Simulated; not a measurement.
# SnS2/SnS2 (1T bilayer): band edges against the vacuum level

Aim: where the band edges of SnS2/SnS2 (1T bilayer) lie below the vacuum, level by level.

Calculated with an electronic-structure code; density functionals and G0W0, plane waves, PAW, Coulomb interaction cut off across the vacuum.

## Step 1: The starting structure

The cell holds 6 atoms: 2 Sn and 4 S. Cell: a = 3.627 Å, b = 3.627 Å, c = 40.500 Å, α = 90.0°, β = 90.0°, γ = 120.0°. Regions: layer 1 (SnS2), 3 atoms (1 Sn and 2 S); layer 2 (SnS2), 3 atoms (1 Sn and 2 S). Vacuum lies along c.

The structure was relaxed with LDA. The runs that relaxed it are not among those shown. The Coulomb interaction is cut off across the vacuum.

## Step 2: LDA, 6×6×1 mesh

Levels along a band path, at the cheap level, show where the edges lie and whether the meshes to come will hold them.

This step: DFT, LDA, plane waves, PAW; PAW set soft_1.

input.yaml

```yaml
crystal:
  lattice:
    - [3.6265353099, 0.0, 0.0]
    - [-1.813267655, 3.1406717061, 0.0]
    - [0.0, 0.0, 40.5]
  atoms:
    - { symbol: Sn, position: [0.0, 0.0, 0.4294629998] }
    - { symbol: S, position: [0.3333333333, 0.6666666667, 0.4657280877] }
    - { symbol: S, position: [0.6666666667, 0.3333333333, 0.393378664] }
    - { symbol: Sn, position: [0.6666666667, 0.3333333333, 0.5704848011] }
    - { symbol: S, position: [0.3333333333, 0.6666666667, 0.606621336] }
    - { symbol: S, position: [0.0, 0.0, 0.5342433797] }
  periodic: [true, true, false]
kpoints:
  mp_grid: { grid: [6, 6, 1] }
  band_path:
    path:
      - [0, 0, 0]
      - [0.5, 0, 0]
      - [0.3333333333333, 0.3333333333333, 0]
      - [0, 0, 0]
    npoints: 10
hamiltonian:
  xc: lda
  pseudopotentials: { kind: paw, paw: { folder: soft_1 }, xc_functional: pbe }
scf:
  occupations: { method: fermi_dirac, width: 0.02 }
  n_extra_bands: 6
output:
  eigenvalues: true
  write_density: true
  write_potential: true
  elf: true
  volumetric_format: npy
```

Launch:

```
dft run input.yaml --threads 4 --pin off --max-ram 17510MiB --backend cpu --events-out ev --progress --plain --runs-dir out
```

Numbers of over 12 decimals in the logs are rounded to 6 here.

Output:

```text
scf.n_extra_bands = 6 over 26 filled bands (N_el = 52.0): the run solves 32 bands
Engine: dft, aarch64-unknown-linux-gnu
Pseudopotentials: kind: paw
Pseudopotential: Sn, paw, valence charge 14, recommended cutoff 420 eV (normal), soft_1/Sn.paw
Pseudopotential: S, paw, valence charge 6, recommended cutoff 420 eV (normal), soft_1/S.paw
Functional definition: SPW92
  exchange = slater_x
  correlation = pw_c
Crystal: 6 atoms, lattice volume = 461.285 Å³
Basis set: ecut = 420 eV, 8871 PW (Γ)
Bands: 32, of which v1, the nominal top of the filled ones, is band 26 counted from 1 (25 counted from 0)
Symmetry: 6 space group operations
Space group: P3m1 (ITA 156), of the structure as read, at distance tolerance 7.7e-5 Å
k-points: 7 of 36 (time reversal used)
Non-local potential: Sn, projectors of the file, l = 0: 2, l = 1: 2, l = 2: 2, l = 3: 1
Non-local potential: S, projectors of the file, l = 0: 2, l = 1: 2, l = 2: 1
PAW form: soft (Blöchl's): semilocal exchange-correlation on the pseudo side does not see the compensation charge
PAW frozen core: Sn, regenerated for the run's functional, and the local potential with it (the file was generated under x = pbe(κ = 0.804, μ = 0.219515), c = pbe(β = 0.066725))
PAW frozen core: S, regenerated for the run's functional, and the local potential with it (the file was generated under x = pbe(κ = 0.804, μ = 0.219515), c = pbe(β = 0.066725))
PAW one-centre angular grid: Sn, 590 points (default); XC on 64 Gauss nodes
PAW one-centre angular grid: S, 110 points (default); XC on 64 Gauss nodes
Initial density: superposition of atomic densities (neutral atoms: chi_scale 0, normalization atom)
Initial wavefunctions: pseudopotential atomic-orbital guess
Functional: x = slater, c = lda
SCF iter   1: F=—  HF=-15240.587498 eV  |F-HF|=—  |Δ(HF+E_count)|=         —  Δρ=2.06e-2  dr2=2.97e0  ethr=3.10e-3  ⟨swp⟩=19.6  Hψ=1934  notcnv=0
preconditioner: auto → Resta (q_TF=auto, 1.896 Å⁻¹)  ε∞=1.7  [insulator: Δε(μ)=1.799 eV  Ē_g=15.139 eV  σ=0.020 eV  W_gap=1.00  n_scr=24 (ndim 8)  ℏωp=12.5 eV  f_vac=0.694  D(μ)=0.00/eV (n_scr^D=0)  ε∞_Penn≈1.7  vacuum switching on, ρ_ref=1.7e-2 e/Å³]
SCF iter   2: F=—  HF=-15239.645851 eV  |F-HF|=—  |Δ(HF+E_count)|=   9.42e-1  Δρ=8.14e-3  dr2=2.61e-1  ethr=3.10e-3  ⟨swp⟩=4.9  Hψ=608  notcnv=0  defer=12
SCF iter   3: F=—  HF=-15239.593900 eV  |F-HF|=—  |Δ(HF+E_count)|=   5.20e-2  Δρ=3.83e-3  dr2=6.14e-2  ethr=5.02e-4  ⟨swp⟩=3.9  Hψ=434  notcnv=0  defer=12
SCF iter   4: F=—  HF=-15239.596717 eV  |F-HF|=—  |Δ(HF+E_count)|=   2.82e-3  Δρ=1.91e-3  dr2=1.12e-1  ethr=1.18e-4  ⟨swp⟩=4.7  Hψ=490  notcnv=0  defer=12
SCF iter   5: F=—  HF=-15239.584923 eV  |F-HF|=—  |Δ(HF+E_count)|=   1.18e-2  Δρ=8.27e-4  dr2=9.65e-3  ethr=1.18e-4  ⟨swp⟩=4.0  Hψ=350  notcnv=0  defer=12
SCF iter   6: F=—  HF=-15239.583974 eV  |F-HF|=—  |Δ(HF+E_count)|=   9.49e-4  Δρ=2.07e-4  dr2=6.25e-4  ethr=1.86e-5  ⟨swp⟩=2.9  Hψ=347  notcnv=0  defer=12
SCF iter   7: F=—  HF=-15239.584013 eV  |F-HF|=—  |Δ(HF+E_count)|=   3.81e-5  Δρ=1.09e-4  dr2=2.95e-4  ethr=1.20e-6  ⟨swp⟩=3.3  Hψ=446  notcnv=0  defer=12
SCF iter   8: F=—  HF=-15239.583983 eV  |F-HF|=—  |Δ(HF+E_count)|=   2.91e-5  Δρ=4.65e-5  dr2=7.83e-6  ethr=5.68e-7  ⟨swp⟩=2.4  Hψ=263  notcnv=0  defer=12
SCF iter   9: F=—  HF=-15239.584084 eV  |F-HF|=—  |Δ(HF+E_count)|=   1.01e-4  Δρ=1.28e-5  dr2=6.18e-7  ethr=1.51e-8  ⟨swp⟩=3.1  Hψ=515  notcnv=0  defer=12
SCF iter  10: F=-15239.584084 eV  HF=-15239.584084 eV  |F-HF|=2.86e-8  |Δ(HF+E_count)|=   2.77e-8  Δρ=3.99e-6  dr2=7.46e-8  ethr=1.92e-10  ⟨swp⟩=18.3  Hψ=1202  notcnv=0
SCF 1 converged in 10 iterations: F = -15239.584084 eV  dr2 = 7.46e-8
[...]
NSCF: frozen V_eff on 31 k-points
WARN: The output density's exchange-correlation potential varies sharply where the density is thin. Do not read a vacuum level from v_tot or v_xc, or from such a field of the output density. On a cell that repeats whose density bears no net charge and no dipole along the vacuum's axis use v_es (v_loc + v_h of the components); under efield.dipole_correction with no amplitude use v_es + v_field, which holds any externa [...]
SCF converged after 10 iterations
Free energy (F): -15239.584084 eV
Harris-Foulkes:  -15239.584084 eV  (|F-HF|=2.86e-8)
Internal energy: -15239.584084 eV  (E = F + TS)
E sigma→0 (E₀):  -15239.584084 eV
Fermi energy:    -6.173649 eV
--- Per-component energies (eV) ---
  E_band       = -928.075656
  E_kinetic    = 764.208958
  E_local      = -144861.002497  (includes V_loc(G=0)·N_el)
  E_nonlocal   = 442.664891
  E_hartree    = 71958.718106
  E_xc         = -601.523623
  E_vxc        = -492.806386  (∫ρ·V_xc dr)
  E_paw        = -10763.026950  (= ΣΔE_a)
  E_vpaw       = -698.586633  (= ΣTr[D̂ρ^β])
  E_aug_tail   = 0.000561  (compensation charges beyond the density's cutoff)
  E_ewald      = 67818.913898
  E_core_change = 1.462573  (= ΣΔE_core)
  E_smearing   = -0.000000  (= −TS)
  E_closure    = 0.000000  (closes the sum)
  Σ components = -15239.584084   (vs F -15239.584084, Δ=0.00e0)
--- Band table (eV; the first three rows and the last of 7) ---
  k-point 0: bands = [... 22 lower, -7.0510, -7.0510, -6.9491, -6.9491, -4.6884, -3.9629, -3.2589, -3.1581, ... 2 higher]
  k-point 1: bands = [... 22 lower, -7.8767, -7.0386, -6.9977, -6.8388, -3.9907, -3.8813, -2.3629, -2.1823, ... 2 higher]
  k-point 2: bands = [... 22 lower, -7.7041, -7.2014, -7.1576, -6.9740, -5.0190, -4.7653, -2.1785, -1.9806, ... 2 higher]
  k-point 6: bands = [... 22 lower, -7.9692, -7.6668, -7.6448, -7.2767, -4.2838, -4.2046, -1.2129, -0.9306, ... 2 higher]
```

Elapsed: 10 s, on 4 threads of Arm Neoverse V1, shared host; peak memory 0.76 GiB.

The column dr2 measures how far the density is from self-consistency, as an energy; F and HF (Harris–Foulkes) agree once it is small.

This step gave:

```yaml
filled_bands: 26
gap: 1.311 eV
valence_top_at: k = (0.150, 0.000, 0.000)
conduction_bottom_at: M
least_direct_gap: 1.542 eV
cell_height: 40.5 Å
thickness_between_outer_atoms: 8.636 Å
ionisation_potential_top_face: 6.851 eV
electron_affinity_top_face: 5.540 eV
```

The gap is indirect, with the least direct gap 0.23 eV higher.

The planar mean of the electrostatic potential energy oscillates, so the rows of the table below give means over windows of 1 Å about each position, cut where the curve ends. Its maxima inside the range that stand out by 2 % of the span (Å: eV): -3.8: -12.1, -2.8: -11.8, -2.0: -12.0, 0.0: -0.975, 2.0: -12.0, 2.8: -11.8, 3.8: -12.0. Its minima: -4.1: -12.4, -3.4: -12.9, -2.4: -12.8, -1.7: -12.3, 1.7: -12.3, 2.4: -12.8, 3.4: -12.8, 4.1: -12.3.

The planar mean of the electrostatic potential energy by height above the sheet's middle; means over each step:

| height above the sheet's middle (Å) | planar mean of the electrostatic potential energy (eV) |
| --- | --- |
| -11 | -0.0135 |
| -10 | -0.0135 |
| -9 | -0.0136 |
| -8 | -0.0142 |
| -7 | -0.0274 |
| -6 | -0.332 |
| -5 | -5.51 |
| -4 | -12.1 |
| -3 | -12.3 |
| -2 | -12.3 |
| -1 | -8.44 |
| 0 | -1.54 |
| 1 | -8.42 |
| 2 | -12.3 |
| 3 | -12.3 |
| 4 | -12.1 |
| 5 | -5.48 |
| 6 | -0.304 |
| 7 | -2.2e-4 |
| 8 | 0.0129 |
| 9 | 0.0135 |
| 10 | 0.0135 |
| 11 | 0.0135 |

## Step 3: HSE06, 6×6×1 mesh

HSE06 mixes in a quarter of exact exchange at short range. Exchange couples all pairs of k points, which makes a full band path dear, so levels are read on the mesh and at chosen points.

This step: DFT, HSE06, plane waves, PAW; PAW set soft_1.

Changes to input.yaml since step 2:

```diff
@@ -17,12 +17,12 @@
     path:
-      - [0, 0, 0]
-      - [0.5, 0, 0]
-      - [0.3333333333333, 0.3333333333333, 0]
-      - [0, 0, 0]
-    npoints: 10
+      - [0.0, 0.0, 0.0]
+      - [0.5, 0.0, 0.0]
+      - [0.3333333333, 0.3333333333, 0.0]
+      - [0.15, 0.0, 0.0]
+    npoints: 1
 hamiltonian:
-  xc: lda
-  pseudopotentials: { kind: paw, paw: { folder: soft_1 }, xc_functional: pbe }
+  xc: hse06
+  pseudopotentials: { kind: paw, paw: { folder: soft_1 } }
 scf:
-  occupations: { method: fermi_dirac, width: 0.02 }
+  occupations: { method: fixed }
   n_extra_bands: 6
@@ -30,5 +30 @@
   eigenvalues: true
-  write_density: true
-  write_potential: true
-  elf: true
-  volumetric_format: npy
```

Output:

```text
[...]
davidson cushion auto → on  (no smearing: the cushion is to keep the highest requested band from converging to the state above it; pin scf.eigensolver.cushion to override)
Crystal: 6 atoms, lattice volume = 461.285 Å³
Basis set: ecut = 420 eV, 8871 PW (Γ)
Bands: 32, of which v1, the nominal top of the filled ones, is band 26 counted from 1 (25 counted from 0)
[... 1 set-up line left out ...]
[...]
k-points: 7 of 36 (time reversal used)
[...]
iter 1 solved again at ethr=7.02e-3 eV; its pass at ethr=1.00e-1 eV (dr2=3.65e0 eV) is discarded
[...]
SCF iter   8: F=-15658.924055 eV  HF=-15658.924101 eV  |F-HF|=4.63e-5  |Δ(HF+E_count)|=   4.99e-5  Δρ=9.75e-5  dr2=7.63e-5  ethr=2.41e-6  ⟨swp⟩=4.0  Hψ=540  notcnv=0
SCF 1 stopped early in 8 iterations: F = -15658.924055 eV  dr2 = 7.63e-5
[...]
NSCF: frozen V_eff on 4 k-points
hybrid SCF converged: 2 outer / 10 inner (+8 warm-up), last move |dexx| = 2.17e-6 eV, tail = 1.33e-7 eV
Stability not checked: this state was not tested for a lower state beside it, because the functional holds exact exchange (a hybrid, or Hartree-Fock), whose exchange loop this test does not read (fock_operator; see scf.lower_state_search)
Free energy (F): -15669.438805 eV
Frozen-core exchange: fock
[...]
Internal energy: -15669.438805 eV  (E = F + TS)
E sigma→0 (E₀):  -15669.438805 eV
Fermi energy:    -7.299106 eV
[...]
--- Band table (eV; the first three rows and the last of 7) ---
  k-point 0: bands = [... 22 lower, -7.5286, -7.5286, -7.4229, -7.4229, -3.9915, -3.2895, -2.5804, -2.4690, ... 2 higher]
  k-point 1: bands = [... 22 lower, -8.4180, -7.5595, -7.4646, -7.2991, -3.3309, -3.2204, -1.6200, -1.4441, ... 2 higher]
  k-point 2: bands = [... 22 lower, -8.2727, -7.6861, -7.6829, -7.4461, -4.4359, -4.1754, -1.4350, -1.2355, ... 2 higher]
  k-point 6: bands = [... 22 lower, -8.5283, -8.2003, -8.1875, -7.8070, -3.6547, -3.5640, -0.4358, -0.1266, ... 2 higher]
  the weakly bound empty levels are not read free of the cell's end (exact_exchange)
```

Wall time 3.1 min (4 threads); peak memory 6.8 GiB; 12 min of CPU time.

Numbers from this step:

```
gap                             : 2.315 eV
valence top at                  : k = (0.150, 0.000, 0.000)
conduction bottom at            : M
least direct gap                : 2.567 eV
cell height                     : 40.5 Å
thickness between outer atoms   : 8.636 Å
ionisation potential (top face) : 7.308 eV
electron affinity (top face)    : 4.994 eV
exact-exchange fraction         : 0.25
```

The gap stands +1.00 eV against LDA.

## Step 4: G0W0@LDA, 300 bands, 6×6×1 mesh

Now the one-shot GW correction: screening in the RPA, then the self-energy of the levels asked for. This step takes PAW set soft_1 files.

This step: G0W0 on LDA, plane waves, PAW; PAW set soft_1.

Changes to input.yaml since step 3:

```diff
@@ -15,16 +15,12 @@
   mp_grid: { grid: [6, 6, 1] }
-  band_path:
-    path:
-      - [0.0, 0.0, 0.0]
-      - [0.5, 0.0, 0.0]
-      - [0.3333333333, 0.3333333333, 0.0]
-      - [0.15, 0.0, 0.0]
-    npoints: 1
 hamiltonian:
-  xc: hse06
-  pseudopotentials: { kind: paw, paw: { folder: soft_1 } }
+  xc: lda
+  pseudopotentials: { kind: paw, paw: { folder: soft_1 }, xc_functional: pbe }
 scf:
   occupations: { method: fixed }
-  n_extra_bands: 6
-output:
-  eigenvalues: true
+gw:
+  n_empty_bands: 274
+  ecut_chi: 41
+  qp_bands: [v2, c2]
+  qp_kpoints: band_edges
+  screening: { model: contour_deformation }
```

Output:

```text
[...]
Crystal: 6 atoms, lattice volume = 461.285 Å³
Basis set: ecut = 420 eV, 8871 PW (Γ)
Bands: 32, of which v1, the nominal top of the filled ones, is band 26 counted from 1 (25 counted from 0)
[... 1 set-up line left out ...]
[...]
k-points: 7 of 36 (time reversal used)
[...]
1    28     -3.8813   -11.8052    -3.2458   -16.2971  0.7567    -2.5904    -2.6353  root
[...]
6    25     -7.6448   -17.6920     2.5549   -14.9591  0.7209    -7.8239    -7.8228  root
     6    26     -7.2768   -17.9817     2.4281   -15.4291  0.7308    -7.4016    -7.4012  root
     6    27     -4.2839   -11.0930    -3.1635   -15.4415  0.7568    -3.0580    -3.0988  root
     6    28     -4.2047   -11.3174    -3.2079   -15.7259  0.7540    -2.9589    -3.0041  root
[key lines of the parts left out:]
SCF converged after 11 iterations
Free energy (F): -15239.584084 eV
Fermi energy:    -6.838836 eV
```

The job ended after 3 min (4 threads; peak memory 3.1 GiB).

Numbers from this step:

```yaml
bands_summed: 300
plane_waves_in_the_screening_matrix: 241
g0w0_gap_on_the_mesh: 2.395 eV
k_of_the_valence_top: 0, 0.1667, 0
k_of_the_conduction_bottom: 0, -0.5, 0
starting_gap_on_the_mesh: 1.312 eV
least_direct_g0w0_gap_on_the_computed_points: 2.669 eV
```

The gap on the mesh goes from 1.31 eV to 2.40 eV, a correction of +1.08 eV. Between the two edge states, bare exchange in place of the xc potential would open the gap by 5.97 eV, and correlation takes back 4.88 eV.

## Step 5: G0W0@LDA, 706 bands, 6×6×1 mesh

Bands and screening cutoff are moved together, since each hides the error of the other.

Changes to input.yaml since step 4:

```diff
@@ -20,5 +20,6 @@
   occupations: { method: fixed }
+  convergence: { dr2_threshold: 1.0e-10 }
 gw:
-  n_empty_bands: 274
-  ecut_chi: 41
+  n_empty_bands: 680
+  ecut_chi: 75.0
   qp_bands: [v2, c2]
```

Output:

```text
[...]
Crystal: 6 atoms, lattice volume = 461.285 Å³
Basis set: ecut = 420 eV, 8871 PW (Γ)
Bands: 32, of which v1, the nominal top of the filled ones, is band 26 counted from 1 (25 counted from 0)
[... 1 set-up line left out ...]
[...]
k-points: 7 of 36 (time reversal used)
[...]
1    28     -3.8813   -11.8052    -3.5760   -16.2971  0.7500    -2.9443    -2.9654  root
[...]
6    25     -7.6448   -17.6920     2.3022   -14.9591  0.7148    -8.0825    -8.0755  root
     6    26     -7.2767   -17.9816     2.1549   -15.4291  0.7241    -7.6787    -7.6743  root
     6    27     -4.2839   -11.0931    -3.4704   -15.4416  0.7508    -3.3870    -3.4058  root
     6    28     -4.2046   -11.3174    -3.5233   -15.7259  0.7479    -3.2961    -3.3194  root
[key lines of the parts left out:]
SCF converged after 13 iterations
Free energy (F): -15239.584084 eV
Fermi energy:    -6.838809 eV
```

Elapsed: 20 min, on 4 threads; peak memory 9 GiB.

This step gave:

| Quantity | Value |
| --- | --- |
| bands summed | 706 |
| plane waves in the screening matrix | 723 |
| G0W0 gap on the mesh | 2.412 eV |
| k of the valence top | 0, 0.1667, 0 |
| k of the conduction bottom | 0, -0.5, 0 |
| starting gap on the mesh | 1.312 eV |
| least direct G0W0 gap on the computed points | 2.672 eV |

Against the run with 6×6×1 mesh, 274 empty bands, screening to 41 eV, PAW set soft_1 files, the gap moves by +0.017 eV.

## Step 6: Edges on one scale

Energies in eV below the vacuum level of the top face. Times are wall times on 4 threads of Arm Neoverse V1, shared host, good to a factor of about two.

| level | mesh | ionisation potential | electron affinity | difference | time |
| --- | --- | --- | --- | --- | --- |
| LDA | 6×6×1 | 6.85 | 5.54 | 1.31 | 10 s |
| HSE06 | 6×6×1 | 7.31 | 4.99 | 2.31 | 3.1 min |
| G0W0@LDA, 300 bands | 6×6×1 | 6.87 | 4.47 | 2.40 | 3 min |
| G0W0@LDA, 706 bands | 6×6×1 | 7.17 | 4.76 | 2.41 | 20 min |

## Step 7: What came out

| Quantity | Value |
| --- | --- |
| LDA | IP 6.85 eV, EA 5.54 eV |
| HSE06 | IP 7.31 eV, EA 4.99 eV |
| G0W0@LDA, 706 bands (short of the band limit) | IP 7.17 eV, EA 4.76 eV |
| estimated G0W0 limit | IP 7.39 eV, EA 4.96 eV |
| known limits | not at the basis limit; coarse mesh for a sheet; no spin-orbit coupling |

From 300 to 706 bands the ionisation potential grows by +0.30 eV while the gap changes by +0.02 eV. A line in one over the bands estimates limits of 7.39 eV and 4.96 eV. Against LDA, G0W0 at that limit moves the valence edge by −0.54 eV and the conduction edge by +0.58 eV. Absolute G0W0 levels, the valence edge above all, usually converge more slowly with bands than the gap, and all values hold for this one mesh. The mesh in the plane is coarse for a sheet; gap and any exciton binding can still move on denser ones. The many-body steps are scalar-relativistic: spin-orbit coupling is not in them.

[Paths, hosts, dates, memory and timing lines, banners, echoed tables and standing remarks are left out of the program output.]

[Logs are printed without paths, hosts, clocks, repeated set-up lines and the standing remarks that a program may print on its own settings, such as how far it seeks lower states.]

[Runs of the session that timed out or met a known fault of the program may be left out.]

[Cells called generated may have been cut or substituted from an entry of the Crystallography Open Database or the Materials Project.]

[Hosts, paths, dates, database ids (printed as entryN), source tags and the programs' standing remarks are cut or masked in the printed files.]
